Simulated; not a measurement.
# Simulated STM of Fe monolayer on Cr(110), started antiferromagnetic, part 3 of 5

Aim: Tersoff-Hamann images and vacuum spectra of Fe monolayer on Cr(110), started antiferromagnetic.

Plane-wave DFT, PBE, built-in PAW (the session's first sound run).

So far, work function, upper face (eV): step 2 (relaxing the slab) 4.68.

In doubt: warnings of the run leave room for a lower electronic state, so energies may not be the lowest and differences between runs may mislead.

## (3) Images and spectra (continued)

Level of this step: plane-wave DFT, PBE, built-in PAW; Tersoff-Hamann images.

Local density of states 4 A over the top atom against energy, zero at the Fermi level; values in e/(Å³ eV):

```tsv
energy (eV)	mean over the cell	over the first top atom	over the second top atom	over Fe (atom 9)	over Cr (atom 7)
-1.90	3.0e-6	3.3e-6	2.4e-6	3.3e-6	3.6e-6
-1.70	4.9e-6	4.9e-6	4.6e-6	4.9e-6	5.3e-6
-1.50	7.4e-6	7.0e-6	7.7e-6	7.0e-6	7.3e-6
-1.30	9.9e-6	1.0e-5	9.8e-6	1.0e-5	1.0e-5
-1.10	1.4e-5	1.4e-5	1.3e-5	1.4e-5	1.3e-5
-0.90	3.1e-5	3.2e-5	2.8e-5	3.2e-5	3.3e-5
-0.70	4.8e-5	4.6e-5	4.7e-5	4.6e-5	5.1e-5
-0.50	4.4e-5	4.2e-5	4.4e-5	4.2e-5	4.5e-5
-0.30	7.4e-5	7.4e-5	7.3e-5	7.4e-5	7.7e-5
-0.10	1.0e-4	1.0e-4	9.9e-5	1.0e-4	1.0e-4
-0.05	1.2e-4	1.2e-4	1.2e-4	1.2e-4	1.2e-4
0.05	1.3e-4	1.3e-4	1.4e-4	1.3e-4	1.3e-4
0.10	1.1e-4	1.1e-4	1.1e-4	1.1e-4	1.1e-4
0.30	7.7e-5	7.4e-5	8.2e-5	7.4e-5	7.1e-5
0.50	1.2e-4	1.1e-4	1.4e-4	1.1e-4	1.1e-4
0.70	1.1e-4	1.0e-4	1.1e-4	1.0e-4	1.0e-4
0.90	8.2e-5	8.9e-5	7.7e-5	8.9e-5	8.7e-5
1.10	1.0e-4	1.1e-4	9.6e-5	1.1e-4	1.0e-4
1.30	1.0e-4	1.1e-4	1.0e-4	1.1e-4	1.0e-4
1.50	1.0e-4	1.2e-4	8.9e-5	1.2e-4	1.2e-4
1.70	1.1e-4	1.1e-4	1.1e-4	1.1e-4	1.0e-4
1.90	1.5e-4	1.5e-4	1.4e-4	1.5e-4	1.5e-4
```

The spin polarisation of the vacuum states at 4 A by energy, zero at the Fermi level:

```tsv
energy (eV)	mean over the cell	over the first top atom	over the second top atom	over Fe (atom 9)	over Cr (atom 7)
-1.90	0.0222	-0.225	0.344	-0.225	-0.220
-1.70	0.0698	0.217	-0.0333	0.217	0.0729
-1.50	0.338	0.375	0.344	0.375	0.366
-1.30	-0.00628	0.0350	0.0370	0.0350	-0.0145
-1.10	-0.234	-0.130	-0.257	-0.130	-0.178
-0.90	-0.728	-0.660	-0.766	-0.660	-0.685
-0.70	-0.599	-0.574	-0.592	-0.574	-0.613
-0.50	-0.460	-0.492	-0.399	-0.492	-0.518
-0.30	-0.358	-0.275	-0.416	-0.275	-0.313
-0.10	-0.0142	0.100	-0.108	0.100	0.0744
-0.05	0.0740	0.201	-0.0287	0.201	0.179
0.05	-0.366	-0.337	-0.382	-0.337	-0.334
0.10	-0.456	-0.456	-0.446	-0.456	-0.442
0.30	0.0271	0.0355	0.0236	0.0355	0.0654
0.50	0.277	0.319	0.240	0.319	0.296
0.70	-0.109	-0.0744	-0.144	-0.0744	-0.127
0.90	-0.0488	-0.0814	-0.0268	-0.0814	-0.0962
1.10	0.169	0.0646	0.263	0.0646	0.0742
1.30	0.0221	-0.0962	0.115	-0.0962	-0.0443
1.50	0.249	0.152	0.339	0.152	0.215
1.70	0.132	0.116	0.135	0.116	0.141
1.90	-0.0123	-0.0372	0.00934	-0.0372	-0.0341
```

States from -1 to 0 eV. The planar mean of the window's density by height over the top atom:

```tsv
height over the top atom (Å)	planar mean of the window's density (e/Å³)
1.50	0.0162
1.75	0.00978
2.00	0.00572
2.25	0.00330
2.50	0.00189
2.75	0.00108
3.00	6.1e-4
3.25	3.4e-4
3.50	1.9e-4
3.75	1.1e-4
4.00	6.0e-5
4.25	3.3e-5
4.50	1.8e-5
4.75	1.0e-5
5.00	5.5e-6
5.25	3.0e-6
5.50	1.7e-6
5.75	9.2e-7
6.00	5.0e-7
6.25	2.8e-7
6.50	1.5e-7
6.75	8.5e-8
7.00	4.7e-8
```

Projected DOS per atom over height of the atomic layer and energy from the Fermi level. Layers: Cr2 Cr2 Cr2 Cr2 Fe2 from below.

Ten even steps from '_' (0.15 states/eV) to '@' (3.28 states/eV), each cell a mean:
```
##==++==--
##++**##++
##@@%%@@++
--######--
::--====--
--....----
--....::--
==......--
--..::::++
++------##
##==++--**
++==++==**
++++++==++
==++**++**
::::----++
::::::--++
::==----::
..==------
..::::----
__..::::::
__________
__________
```
Columns: height of the atomic layer (Å) from 8.5 to 16.5; rows upwards: energy from the Fermi level (eV) from -4.97 to 1.96.

Site moment by atom:

```tsv
atom	site moment (μB)
Cr1	-1.82
Cr2	1.83
Cr3	1.12
Cr4	-1.09
Cr5	-0.81
Cr6	0.87
Cr7	0.53
Cr8	-0.77
Fe9	2.27
Fe10	2.25
```

Spin density in the ca plane at fractional y = 0.000, with atoms of Cr and Fe within 0.2 Å of it.

Ten even steps from '0' (-2.5 e/Å³) to '9' (4.6 e/Å³), each cell a mean:
```
33112333333332223333333467533333333333333333
33323333333333333333333344333333333333333333
33333333333333333333333333333333333333333333
33333333333333333333333333333333333333333333
33333333223333333332233333333333333333333333
33333332112333333332233333333333333333333333
33333333223333333332333333333333333333333333
33333333333333333333333333333333333333333333
33333333333333333333333333333333333333333333
33222333333333233333333455433333333333333333
32101333333332123333333489533333333333333333
```
Columns run along c (16.0 Å, from fractional 0.30 to 0.94 of the cell), rows up along a (4.1 Å). Atoms in or near the plane, at fractional coordinates: Cr at (0.34, 0.00), Cr at (0.42, 0.50), Cr at (0.50, 0.00), Cr at (0.58, 0.50), Fe at (0.66, 0.00).

Band density in the ca plane at fractional y = 0.000, with atoms of Cr and Fe within 0.2 Å of it.

Ten steps, logarithmic in the rise over the least value, from '0' (0.00 Å⁻³) to '9' (0.26 Å⁻³), each cell a mean:
```
24676310000125652101111488632100000000000000
23333111000112321001111134321100000000000000
23321111110011110001111112221100000000000000
22221112332100000123321111211100000000000000
22211124553100000146632111111000000000000000
22211124664100000257642111111000000000000000
22221123443100000135431111111000000000000000
22221112111001100012211112221100000000000000
23322111000011211001111123221100000000000000
24555210000124431001111366432100000000000000
24676310000136752101111599732100000000000000
```
Columns run along c (16.0 Å, from fractional 0.30 to 0.94 of the cell), rows up along a (4.1 Å). Atoms in or near the plane, at fractional coordinates: Cr at (0.34, 0.00), Cr at (0.42, 0.50), Cr at (0.50, 0.00), Cr at (0.58, 0.50), Fe at (0.66, 0.00).

Band density in the ca plane at fractional y = 0.000, with atoms of Cr and Fe within 0.2 Å of it.

Ten steps, logarithmic in the rise over the least value, from '0' (0.0 Å⁻³) to '9' (1.0 Å⁻³), each cell a mean:
```
34787310001135652101111488632100000000000000
34444111100112321001111245322100000000000000
33321111111011110011111122221100000000000000
23321122332100100124321112221100000000000000
22222224664100000246642112221100000000000000
22222224764100001257642112211000000000000000
23222123553100000135531112221100000000000000
23321112221001110012211112221100000000000000
33332111110012211001111133321100000000000000
34565210001124541101111367432100000000000000
24787310001136763101111599742100000000000000
```
Columns run along c (16.0 Å, from fractional 0.30 to 0.94 of the cell), rows up along a (4.1 Å). Atoms in or near the plane, at fractional coordinates: Cr at (0.34, 0.00), Cr at (0.42, 0.50), Cr at (0.50, 0.00), Cr at (0.58, 0.50), Fe at (0.66, 0.00).

By hand: a state at energy E under a flat barrier decays with κ = 0.512 √(barrier in eV) Å⁻¹. For the window at +0.1 V the mean barrier is 4.68 − (+0.05) = 4.63 eV, so κ = 1.10 Å⁻¹ for states at the zone centre; the fit gives 1.06 Å⁻¹. It is smaller, as where the barrier has not reached its full height so near the surface.

Over the biases and setpoints the corrugation runs from 0.010 to 0.062 Å.

Wall times in the study that this comes from, which may hold more runs than are used here (Cr4Fe, 10 atoms), all on 8 threads of Arm Neoverse N1, shared host:

| run | level | k-mesh | cutoff | wall time |
| --- | --- | --- | --- | --- |
| relaxation of atoms | PBE, spin-polarised | 7×10×1 | 420 eV | 27 min |
| SCF and DOS | PBE, spin-polarised | 16×20×1 | 420 eV | 32 min |
| SCF | r2SCAN, spin-polarised | 16×20×1 | 500 eV | 21 min |
| SCF | LDA, spin-polarised | 16×20×1 | 420 eV | 9.2 min |
| SCF (altered settings) | PBE, spin-polarised | 4×5×1 | 420 eV | 1.8 min |

[end of part 3 of 5]

[Logs are printed without paths, hosts, clocks, repeated set-up lines and the standing remarks that a program may print on its own settings, such as how far it seeks lower states.]

[Hosts, paths, dates, database ids (printed as entryN), source tags and the programs' standing remarks are cut or masked in the printed files.]
